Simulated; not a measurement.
## Electron–phonon scattering in HfNb2 in the C11b ordering

How good a conductor is HfNb2 in the C11b ordering when only phonons scatter, and how much computing does the answer need?

Program: an electronic-structure code. Level of theory: DFT PBEsol, scalar-relativistic, plane waves, PAW. Results are calculated unless marked as measured.

The structure was built from a prototype and need not be the compound's stable phase.

## 1. Starting point

Symmetry: I4/mmm, No. 139, tetragonal system. The conventional cell has a = 3.389 Å, b = 3.389 Å, c = 10.167 Å, α = 90.00°, β = 90.00°, γ = 90.00°. Nearest to Hf lie 8 Nb at 2.93 Å. Nearest to Nb lie 4 Hf at 2.93 Å and 4 Nb at 2.93 Å. Farther neighbours are not listed.

## 2. Rough relaxation

The start is far from rest, so a relaxation with loose thresholds does the first part.

File input.yaml:

```yaml
crystal:
  lattice:
    - [3.38897, 0.0, 0.0]
    - [0.0, 3.38897, 0.0]
    - [1.69448, 1.69448, 5.08345]
  atoms:
    - { symbol: Hf, position: [0.0, 0.0, 0.0] }
    - { symbol: Nb, position: [0.66666667, 0.66666667, 0.66666667] }
    - { symbol: Nb, position: [0.33333333, 0.33333333, 0.33333333] }
kpoints:
  mp_grid: { grid: [6, 6, 6] }
hamiltonian:
  xc: pbesol
scf:
  occupations: { method: gaussian, width: 0.1 }
output:
  forces: true
  stress: true
  eigenvalues: true
relax:
  adjacent_minimum: "off"
  f_tol: 0.05
  max_steps: 80
  cell: { stress_tol: 0.5 }
```

Launch:

```console
> dft run input.yaml --threads 4 --pin off --max-ram 8192MiB --backend cpu --events-out ev --progress --plain --runs-dir out
```

Numbers of over 12 decimals in the logs are rounded to 6 here.

Log:

```text
The last accepted step is kept in <dir> (removed where the run ends without a failure and the disk answers)
Engine: dft, aarch64-unknown-linux-gnu
Pseudopotentials: kind: paw
Pseudopotential: Hf, paw, valence charge 26, recommended cutoff 420 eV (normal), Hf.paw
Pseudopotential: Nb, paw, valence charge 13, recommended cutoff 420 eV (normal), Nb.paw
Functional definition: PBEsol
  exchange = pbesol_x
  correlation = pbesol_c
Crystal: 3 atoms, lattice volume = 58.384 Å³
Basis set: ecut = 420 eV, 1169 PW (Γ), exchange–correlation on 48×48×80 points (8 copies of the dense FFT grid, shifted against one another)
Bands: 32, of which v1, the nominal top of the filled ones, is band 26 counted from 1 (25 counted from 0)
Symmetry: 16 space group operations
Space group: I4/mmm (ITA 139), of the structure as read, at distance tolerance 3.9e-5 Å
k-points: 30 of 216
Non-local potential: Hf, projectors of the file, l = 0: 3, l = 1: 2, l = 2: 2, l = 3: 3
Non-local potential: Nb, projectors of the file, l = 0: 3, l = 1: 2, l = 2: 2, l = 3: 1
PAW form: soft (Blöchl's): semilocal exchange-correlation on the pseudo side does not see the compensation charge
PAW frozen core: Hf, regenerated for the run's functional, and the local potential with it (the file was generated under x = pbe(κ = 0.804, μ = 0.219515), c = pbe(β = 0.066725))
PAW frozen core: Nb, regenerated for the run's functional, and the local potential with it (the file was generated under x = pbe(κ = 0.804, μ = 0.219515), c = pbe(β = 0.066725))
PAW one-centre angular grid: Hf, 590 points (default); XC on 64 Gauss nodes
PAW one-centre angular grid: Nb, 590 points (default); XC on 64 Gauss nodes
Initial density: superposition of atomic densities (neutral atoms: chi_scale 0, normalization atom), corrected by the library's trained network
Initial wavefunctions: pseudopotential atomic-orbital guess
Functional: x = pbesol(κ = 0.804, μ = 0.123457), c = pbesol(β = 0.046)
SCF iter   1: F=—  HF=-24588.567790 eV  |F-HF|=—  |Δ(HF+E_count)|=         —  Δρ=4.59e-3  dr2=1.44e-2  ethr=1.77e-3  ⟨swp⟩=4.8  Hψ=3158  notcnv=0
preconditioner: auto → Kerker (q_TF=auto, 2.676 Å⁻¹)  [metal: Δε(μ)=0.013 eV  Ē_g=17.844 eV  σ=0.100 eV  W_gap=0.07  n_scr=24 (ndim 8)  ℏωp=33.0 eV  f_vac=0.000  D(μ)=7.05/eV (n_scr^D=110)]
SCF iter   2: F=—  HF=-24588.566500 eV  |F-HF|=—  |Δ(HF+E_count)|=   1.29e-3  Δρ=2.49e-3  dr2=4.61e-3  ethr=2.78e-5  ⟨swp⟩=2.0  Hψ=1372  notcnv=0
SCF iter   3: F=—  HF=-24588.565536 eV  |F-HF|=—  |Δ(HF+E_count)|=   9.64e-4  Δρ=5.95e-4  dr2=2.66e-4  ethr=8.86e-6  ⟨swp⟩=2.0  Hψ=1470  notcnv=0
SCF iter   4: F=—  HF=-24588.565254 eV  |F-HF|=—  |Δ(HF+E_count)|=   2.82e-4  Δρ=2.26e-4  dr2=2.89e-5  ethr=5.11e-7  ⟨swp⟩=2.0  Hψ=1704  notcnv=0
SCF iter   5: F=—  HF=-24588.565236 eV  |F-HF|=—  |Δ(HF+E_count)|=   1.77e-5  Δρ=4.15e-5  dr2=1.11e-6  ethr=5.55e-8  ⟨swp⟩=2.0  Hψ=1343  notcnv=0
SCF iter   6: F=-24588.565236 eV  HF=-24588.565236 eV  |F-HF|=8.04e-8  |Δ(HF+E_count)|=   5.30e-7  Δρ=1.10e-5  dr2=5.69e-8  ethr=1.92e-10  ⟨swp⟩=5.1  Hψ=4276  notcnv=0
SCF 1 converged in 6 iterations: F = -24588.565236 eV  dr2 = 5.69e-8
  greatest PAW one-centre occupation: 0.998 electrons in one spin orbital (limit 2), on the Hf atom at site 0 (counted from 0), in its partial waves of l = 0
relax step   1: F+E_penalty+E_count = -24588.56523574 eV  Δ(F+E_penalty+E_count) = +0.000e0 eV  max|allowed force component| = 1.375e0 eV/Å  Δτ_max = 0.0000 Å  P = -6.470 GPa  Ω = 58.384 Å³  (6 SCF iters, dr2 threshold 1.00e-7 eV, accepted)
Crystal: 3 atoms, lattice volume = 53.762 Å³
Basis set: ecut = 420 eV, 1045 PW (Γ), exchange–correlation on 48×48×80 points (8 copies of the dense FFT grid, shifted against one another)
Initial density: handed on by an earlier stage of this run
Initial wavefunctions: those handed on with the density
iter 1 solved again at ethr=2.31e-3 eV; its pass at ethr=3.10e-3 eV (dr2=1.20e0 eV) is discarded
SCF iter   1: F=—  HF=-24588.855735 eV  |F-HF|=—  |Δ(HF+E_count)|=         —  Δρ=2.88e-2  dr2=1.22e0  ethr=2.31e-3  ⟨swp⟩=1.0  Hψ=4928  notcnv=0
preconditioner: auto → Kerker (q_TF=auto, 2.713 Å⁻¹)  [metal: Δε(μ)=0.031 eV  Ē_g=18.015 eV  σ=0.100 eV  W_gap=0.17  n_scr=24 (ndim 8)  ℏωp=34.3 eV  f_vac=0.000  D(μ)=3.69/eV (n_scr^D=32)]
SCF iter   2: F=—  HF=-24588.735438 eV  |F-HF|=—  |Δ(HF+E_count)|=   1.20e-1  Δρ=1.67e-2  dr2=4.08e-1  ethr=2.31e-3  ⟨swp⟩=1.6  Hψ=1003  notcnv=0
SCF iter   3: F=—  HF=-24588.679960 eV  |F-HF|=—  |Δ(HF+E_count)|=   5.55e-2  Δρ=3.10e-3  dr2=5.20e-3  ethr=7.85e-4  ⟨swp⟩=2.1  Hψ=1564  notcnv=0  defer=2
SCF iter   4: F=—  HF=-24588.670993 eV  |F-HF|=—  |Δ(HF+E_count)|=   8.97e-3  Δρ=2.14e-3  dr2=2.23e-3  ethr=9.99e-6  ⟨swp⟩=2.0  Hψ=1900  notcnv=0  defer=3
SCF iter   5: F=—  HF=-24588.670787 eV  |F-HF|=—  |Δ(HF+E_count)|=   2.06e-4  Δρ=5.88e-4  dr2=3.63e-4  ethr=4.28e-6  ⟨swp⟩=2.0  Hψ=1716  notcnv=0  defer=3
SCF iter   6: F=—  HF=-24588.670712 eV  |F-HF|=—  |Δ(HF+E_count)|=   7.44e-5  Δρ=8.88e-5  dr2=4.22e-6  ethr=6.97e-7  ⟨swp⟩=2.0  Hψ=1686  notcnv=0  defer=3
SCF iter   7: F=—  HF=-24588.670702 eV  |F-HF|=—  |Δ(HF+E_count)|=   1.04e-5  Δρ=2.51e-5  dr2=3.27e-7  ethr=8.12e-9  ⟨swp⟩=2.0  Hψ=1703  notcnv=0  defer=3
SCF iter   8: F=-24588.670702 eV  HF=-24588.670702 eV  |F-HF|=3.21e-9  |Δ(HF+E_count)|=   4.52e-7  Δρ=5.38e-6  dr2=1.03e-8  ethr=5.77e-10  ⟨swp⟩=6.6  Hψ=3722  notcnv=0
SCF 2 converged in 8 iterations: F = -24588.670702 eV  dr2 = 1.03e-8
relax step   2: F+E_penalty+E_count = -24588.67070152 eV  Δ(F+E_penalty+E_count) = -1.055e-1 eV  max|allowed force component| = 1.226e0 eV/Å  Δτ_max = 0.1950 Å  P = +10.045 GPa  Ω = 53.762 Å³  energy of the carried Pulay correction = +8.709e-4 eV  (8 SCF iters, dr2 threshold 3.00e-7 eV, accepted)
Crystal: 3 atoms, lattice volume = 57.148 Å³
Basis set: ecut = 420 eV, 1125 PW (Γ), exchange–correlation on 48×48×80 points (8 copies of the dense FFT grid, shifted against one another)
iter 1 solved again at ethr=3.68e-4 eV; its pass at ethr=3.10e-3 eV (dr2=1.91e-1 eV) is discarded
SCF iter   1: F=—  HF=-24588.831287 eV  |F-HF|=—  |Δ(HF+E_count)|=         —  Δρ=1.18e-2  dr2=1.90e-1  ethr=3.68e-4  ⟨swp⟩=1.0  Hψ=4796  notcnv=0
preconditioner: auto → Kerker (q_TF=auto, 2.686 Å⁻¹)  [metal: Δε(μ)=0.024 eV  Ē_g=18.085 eV  σ=0.100 eV  W_gap=0.14  n_scr=24 (ndim 8)  ℏωp=33.3 eV  f_vac=0.000  D(μ)=5.68/eV (n_scr^D=78)]
SCF iter   2: F=—  HF=-24588.813989 eV  |F-HF|=—  |Δ(HF+E_count)|=   1.73e-2  Δρ=6.66e-3  dr2=5.83e-2  ethr=3.66e-4  ⟨swp⟩=1.1  Hψ=963  notcnv=0
SCF iter   3: F=—  HF=-24588.806267 eV  |F-HF|=—  |Δ(HF+E_count)|=   7.72e-3  Δρ=1.10e-3  dr2=8.51e-4  ethr=1.12e-4  ⟨swp⟩=2.5  Hψ=1279  notcnv=0
SCF iter   4: F=—  HF=-24588.805319 eV  |F-HF|=—  |Δ(HF+E_count)|=   9.48e-4  Δρ=7.68e-4  dr2=2.94e-4  ethr=1.64e-6  ⟨swp⟩=2.0  Hψ=1734  notcnv=0
SCF iter   5: F=—  HF=-24588.805251 eV  |F-HF|=—  |Δ(HF+E_count)|=   6.85e-5  Δρ=1.26e-4  dr2=8.79e-6  ethr=5.66e-7  ⟨swp⟩=2.0  Hψ=1373  notcnv=0
SCF iter   6: F=—  HF=-24588.805249 eV  |F-HF|=—  |Δ(HF+E_count)|=   1.55e-6  Δρ=2.63e-5  dr2=2.71e-7  ethr=5.77e-10  ⟨swp⟩=4.1  Hψ=4535  notcnv=0
SCF iter   7: F=-24588.805249 eV  HF=-24588.805249 eV  |F-HF|=5.99e-8  |Δ(HF+E_count)|=   7.15e-9  Δρ=6.37e-6  dr2=2.01e-8  ethr=5.21e-10  ⟨swp⟩=4.5  Hψ=3469  notcnv=0
the search or the solves at the SCF's close seem to have found levels that the self-consistency loop had missed (the run counts 1). By its estimate they hold under 1e-12 electrons; where the run keeps them, the occupations were computed again with them
SCF 3 converged in 7 iterations: F = -24588.805249 eV  dr2 = 2.01e-8
relax step   3: F+E_penalty+E_count = -24588.80524909 eV  Δ(F+E_penalty+E_count) = -1.345e-1 eV  max|allowed force component| = 2.443e-1 eV/Å  Δτ_max = 0.0752 Å  P = -2.412 GPa  Ω = 57.148 Å³  energy of the carried Pulay correction = +2.260e-4 eV  (7 SCF iters, dr2 threshold 3.00e-7 eV, accepted)
[...]
relax step   4: F+E_penalty+E_count = -24588.81567399 eV  Δ(F+E_penalty+E_count) = -1.042e-2 eV  max|allowed force component| = 1.096e-1 eV/Å  Δτ_max = 0.0119 Å  P = -0.202 GPa  Ω = 56.384 Å³  energy of the carried Pulay correction = +3.682e-4 eV  (6 SCF iters, dr2 threshold 3.00e-7 eV, accepted)
[...]
relax step   5: F+E_penalty+E_count = -24588.81663616 eV  Δ(F+E_penalty+E_count) = -9.622e-4 eV  max|allowed force component| = 8.777e-3 eV/Å  Δτ_max = 0.0130 Å  P = -0.140 GPa  Ω = 56.500 Å³  energy of the carried Pulay correction = +3.465e-4 eV  (6 SCF iters, dr2 threshold 3.00e-7 eV, accepted)
[...]
relax step   6: F+E_penalty+E_count = -24588.81755119 eV  Δ(F+E_penalty+E_count) = -9.150e-4 eV  max|allowed force component| = 3.352e-2 eV/Å  Δτ_max = 0.0015 Å  P = +0.136 GPa  Ω = 56.433 Å³  energy of the carried Pulay correction = +3.590e-4 eV  (6 SCF iters, dr2 threshold 3.00e-7 eV, accepted)
Initial wavefunctions: pseudopotential atomic-orbital guess (no wavefunctions were taken with the density)
iter 1 solved again at ethr=4.35e-8 eV; its pass at ethr=3.10e-3 eV (dr2=2.26e-5 eV) is discarded
SCF iter   1: F=—  HF=-24588.817198 eV  |F-HF|=—  |Δ(HF+E_count)|=         —  Δρ=4.17e-5  dr2=1.21e-7  ethr=4.35e-8  ⟨swp⟩=3.0  Hψ=5672  notcnv=0
preconditioner: auto → Kerker (q_TF=auto, 2.691 Å⁻¹)  [metal: Δε(μ)=0.012 eV  Ē_g=18.052 eV  σ=0.100 eV  W_gap=0.07  n_scr=24 (ndim 8)  ℏωp=33.5 eV  f_vac=0.000  D(μ)=5.02/eV (n_scr^D=62)]
SCF iter   2: F=—  HF=-24588.817182 eV  |F-HF|=—  |Δ(HF+E_count)|=   1.62e-5  Δρ=2.66e-5  dr2=1.66e-7  ethr=2.34e-10  ⟨swp⟩=2.7  Hψ=1818  notcnv=0
SCF iter   3: F=—  HF=-24588.817182 eV  |F-HF|=—  |Δ(HF+E_count)|=   2.48e-8  Δρ=1.52e-5  dr2=3.64e-8  ethr=2.34e-10  ⟨swp⟩=2.0  Hψ=1531  notcnv=0
iter 4 did not close the SCF: its close was put off for the readings that it lacked (scf_convergence_deferred on its scf_iter line)
SCF iter   4: F=-24588.817182 eV  HF=-24588.817182 eV  |F-HF|=9.82e-11  |Δ(HF+E_count)|=   3.46e-9  Δρ=1.91e-6  dr2=6.86e-10  ethr=7.01e-11  ⟨swp⟩=2.9  Hψ=1733  notcnv=0
iter 5 did not close the SCF: its close was put off for the readings that it lacked (scf_convergence_deferred on its scf_iter line)
SCF iter   5: F=-24588.817182 eV  HF=-24588.817182 eV  |F-HF|=6.55e-11  |Δ(HF+E_count)|=  2.58e-10  Δρ=3.84e-7  dr2=3.14e-11  ethr=1.32e-12  ⟨swp⟩=2.0  Hψ=1734  notcnv=0
SCF iter   6: F=-24588.817182 eV  HF=-24588.817182 eV  |F-HF|=0.00e0  |Δ(HF+E_count)|=  1.46e-11  Δρ=4.99e-8  dr2=1.53e-12  ethr=1.00e-12  ⟨swp⟩=2.1  Hψ=2887  notcnv=0
SCF 7 converged in 6 iterations: F = -24588.817182 eV  dr2 = 1.53e-12
relax step   7: F+E_penalty+E_count = -24588.81718217 eV  Δ(F+E_penalty+E_count) = +3.690e-4 eV  max|allowed force component| = 3.354e-2 eV/Å  Δτ_max = 0.0000 Å  P = +0.135 GPa  Ω = 56.433 Å³  stress off target by 1.94e-1 GPa  SCF on the basis re-selected at this cell (its energy is not comparable with the rows above)  (6 SCF iters)
basis re-selected at this cell: Δ(F+E_penalty+E_count) = +3.690e-4 eV, ΔP = -0.000 GPa vs the last step (what re-selecting the basis moved, of the pressure what is left beyond the Pulay correction that the steps carried, after the strain that the cell walked since its last selection, with what the two solves' SCF thresholds leave and, on support functions, any second-order correction that the steps lacked; it is no m [...]
SCF converged after 6 iterations
Free energy (F): -24588.817182 eV
Harris-Foulkes:  -24588.817182 eV  (|F-HF|=0.00e0)
Internal energy: -24588.792099 eV  (E = F + TS)
E sigma→0 (E₀):  -24588.804641 eV
Entropy (-TS):   -0.025083 eV (-8.361 meV/atom)
Fermi energy:    19.053092 eV
--- Per-component energies (eV) ---
  E_band       = -72.890021
  E_kinetic    = 1218.412071
  E_local      = -6825.439417  (includes V_loc(G=0)·N_el)
  E_nonlocal   = -993.704421
  E_hartree    = 3010.405850
  E_xc         = -647.845367
  E_vxc        = -692.499055  (∫ρ·V_xc dr)
  E_paw        = -12843.827703  (= ΣΔE_a)
  E_vpaw       = 1199.529146  (= ΣTr[D̂ρ^β])
  E_aug_tail   = 0.000011  (compensation charges beyond the density's cutoff)
  E_ewald      = -7508.421633
  E_core_change = 1.628509  (= ΣΔE_core)
  E_smearing   = -0.025083  (= −TS)
  E_closure    = -0.000000  (closes the sum)
  Σ components = -24588.817182   (vs F -24588.817182, Δ=0.00e0)
--- Forces (eV/Å), atoms counted from 1 ---
  atom   1  Hf    -0.00000000     0.00000000     0.00000000
  atom   2  Nb    -0.00000002    -0.00000002     0.03354266
  atom   3  Nb     0.00000002     0.00000002    -0.03354266
  max |Σ_I F_I| component: 4.34e-19 eV/Å
--- Stress (GPa, compression-positive) ---
        0.106120       0.000000      -0.000000
        0.000000       0.106120      -0.000000
       -0.000000      -0.000000       0.194210
  P = ⅓ Tr σ = 0.1355 GPa (1.355 kbar)
--- Band table (eV; the first three rows and the last of 30) ---
  k-point 0: bands = [... 22 lower, 16.7757, 17.4900, 19.3261, 19.7420, 19.7420, 21.0255, 21.0255, 22.1966, ... 2 higher]
  k-point 1: bands = [... 22 lower, 16.6224, 17.9526, 19.3909, 19.7131, 19.7131, 20.5355, 20.5355, 22.3788, ... 2 higher]
  k-point 2: bands = [... 22 lower, 15.8706, 18.9228, 19.5403, 19.6712, 19.6712, 20.0109, 20.0109, 21.4107, ... 2 higher]
  k-point 29: bands = [... 22 lower, 17.7157, 17.9846, 18.0120, 18.2782, 19.9459, 20.7143, 22.1942, 22.5480, ... 2 higher]
--- Relaxed structure (6 steps of the walk, 6 accepted, 1 SCFs on fresh bases) ---
  F+E_penalty+E_count = -24588.81718217 eV   max|allowed force component| = 3.354e-2 eV/Å   (the final SCF, on the basis selected at the relaxed cell)
  cell:  # Å, volume = 56.4334 Å³
    - [3.342835, -4.0424535618133317e-13, 1.6439792579555877e-6]
    - [-4.0424535609105386e-13, 3.342835, 1.643979257951939e-6]
    - [1.671415, 1.671415, 5.050179]
  atoms:
    - { symbol: Hf, position: [0, 0, 0] }
    - { symbol: Nb, position: [0.681048, 0.681048, 0.637904] }
    - { symbol: Nb, position: [0.318952, 0.318952, 0.362096] }
```

Run time: 5.9 s. Hardware: 4 threads of Arm Neoverse V2, shared host; peak memory 0.41 GiB; 21 s of CPU time.

Relaxation path:

```csv
step,energy less that of the first step (eV),largest force component (eV/Å),pressure (GPa),volume (Å³)
1,0.0000,1.3746,-6.47,58.38
2,-0.1055,1.2261,10.04,53.76
3,-0.2400,0.2443,-2.41,57.15
4,-0.2504,0.1096,-0.20,56.38
5,-0.2514,0.0088,-0.14,56.50
6,-0.2523,0.0335,0.14,56.43
7*,-0.2519,0.0335,0.14,56.43
```

Relaxation steps marked * repeat the geometry before them on a plane-wave basis chosen anew for their cell, so energy and pressure can jump there.

The run keeps the 16 symmetry operations that it works with, so distortions that break them were not tested.

```csv
"conventional cell, symmetrised",before,after,change
a (Å),3.389,3.343,-1.4 %
b (Å),3.389,3.343,-1.4 %
c (Å),10.167,10.100,-0.7 %
volume (Å³/atom),19.46,18.81,-3.3 %
```

The atoms that moved most (Å, as changes of fractional coordinates times the final cell):

| atom | dx | dy | dz | length |
| --- | --- | --- | --- | --- |
| Nb3 | 0.000 | 0.000 | 0.145 | 0.145 |
| Nb2 | 0.000 | 0.000 | -0.145 | 0.145 |

The relaxed structure:

```xyz
3
Lattice="3.3428 0.0000 0.0000 0.0000 3.3428 0.0000 1.6714 1.6714 5.0502" Properties=species:S:1:pos:R:3 pbc="T T T"
Hf    0.0000    0.0000    0.0000
Nb    3.3428    3.3428    3.2215
Nb    1.6714    1.6714    1.8286
```

Numbers from this step:

| Property | Result |
| --- | --- |
| pressure | 0.1355 GPa |
| volume per atom | 18.81 Å³ |
| metallic on mesh | yes |
| gap on the k-mesh | 0 eV |

The largest force is now 0.034 eV/Å and the largest stress component 0.19 GPa.

## 3. Relaxation

The structure is brought to rest under this functional.

input.yaml, the sections that differ from step 2:

```yaml
crystal:
  lattice:
    - [3.3428345434, 0.0, 1.644e-06]
    - [0.0, 3.3428345434, 1.644e-06]
    - [1.6714147881, 1.6714147881, 5.0501785232]
  atoms:
    - { symbol: Hf, position: [0.0, 0.0, 0.0] }
    - { symbol: Nb, position: [0.6810478758, 0.6810478758, 0.6379042484] }
    - { symbol: Nb, position: [0.3189521242, 0.3189521242, 0.3620957516] }
kpoints:
  mp_grid: { grid: [10, 10, 10] }
relax:
  adjacent_minimum: "off"
  f_tol: 0.005
  max_steps: 80
  cell: { stress_tol: 0.05 }
# hamiltonian, scf, output: as in step 2
```

Log:

```text
[the first part of the log is left out]
  E_paw        = -12843.882351  (= ΣΔE_a)
  E_vpaw       = 1199.382972  (= ΣTr[D̂ρ^β])
  E_aug_tail   = 0.000010  (compensation charges beyond the density's cutoff)
  E_ewald      = -7506.434054
  E_core_change = 1.628509  (= ΣΔE_core)
  E_smearing   = -0.025521  (= −TS)
  E_closure    = -0.000000  (closes the sum)
  Σ components = -24588.830631   (vs F -24588.830631, Δ=0.00e0)
--- Forces (eV/Å), atoms counted from 1 ---
  atom   1  Hf     0.00000000    -0.00000000     0.00000000
[...]
P = ⅓ Tr σ = -0.0344 GPa (-0.344 kbar)
--- Band table (eV; the first three rows and the last of 102) ---
[...]
--- Relaxed structure (3 steps of the walk, 3 accepted, 1 SCFs on fresh bases) ---
[...]
cell:  # Å, volume = 56.4066 Å³
    - [3.334562, -4.0324723028670586e-13, 1.6399093807460104e-6]
    - [-4.0324723028625955e-13, 3.334562, 1.6399093807451003e-6]
    - [1.667279, 1.667279, 5.072853]
  atoms:
    - { symbol: Hf, position: [0, 0, 0] }
    - { symbol: Nb, position: [0.680066, 0.680066, 0.639867] }
    - { symbol: Nb, position: [0.319934, 0.319934, 0.360133] }
```

Run time: 9.1 s. Hardware: 4 threads; peak memory 0.48 GiB; 34 s of CPU time.

Step by step:

```csv
step,energy less that of the first step (eV),largest force component (eV/Å),pressure (GPa),volume (Å³)
1,0.0000,0.1094,0.11,56.43
2,-0.0007,0.0824,-0.04,56.35
3,-0.0017,0.0034,-0.03,56.41
4,-0.0017,0.0031,-0.03,56.41
```

The log counts 1 steps on a newly chosen plane-wave basis, not all of them marked here; energy and pressure can jump at such steps.

| conventional cell, symmetrised | before | after | change |
| --- | --- | --- | --- |
| a (Å) | 3.343 | 3.335 | -0.2 % |
| b (Å) | 3.343 | 3.335 | -0.2 % |
| c (Å) | 10.100 | 10.146 | +0.4 % |
| volume (Å³/atom) | 18.81 | 18.80 | -0.0 % |

The relaxed structure:

```xyz
3
Lattice="3.3346 0.0000 0.0000 0.0000 3.3346 0.0000 1.6673 1.6673 5.0729" Properties=species:S:1:pos:R:3 pbc="T T T"
Hf    0.0000    0.0000    0.0000
Nb    3.3346    3.3346    3.2460
Nb    1.6673    1.6673    1.8269
```

Numbers from this step:

```yaml
pressure: -0.03437 GPa
volume_per_atom: 18.80 Å³
```

The largest force is now 0.0031 eV/Å and the largest stress component 0.039 GPa.

(Part 1 of 5 ends here.)

[Logs are printed without paths, hosts, clocks, repeated set-up lines and the standing remarks that a program may print on its own settings, such as how far it seeks lower states.]

[Hosts, paths, dates, database ids (printed as entryN), source tags and the programs' standing remarks are cut or masked in the printed files.]
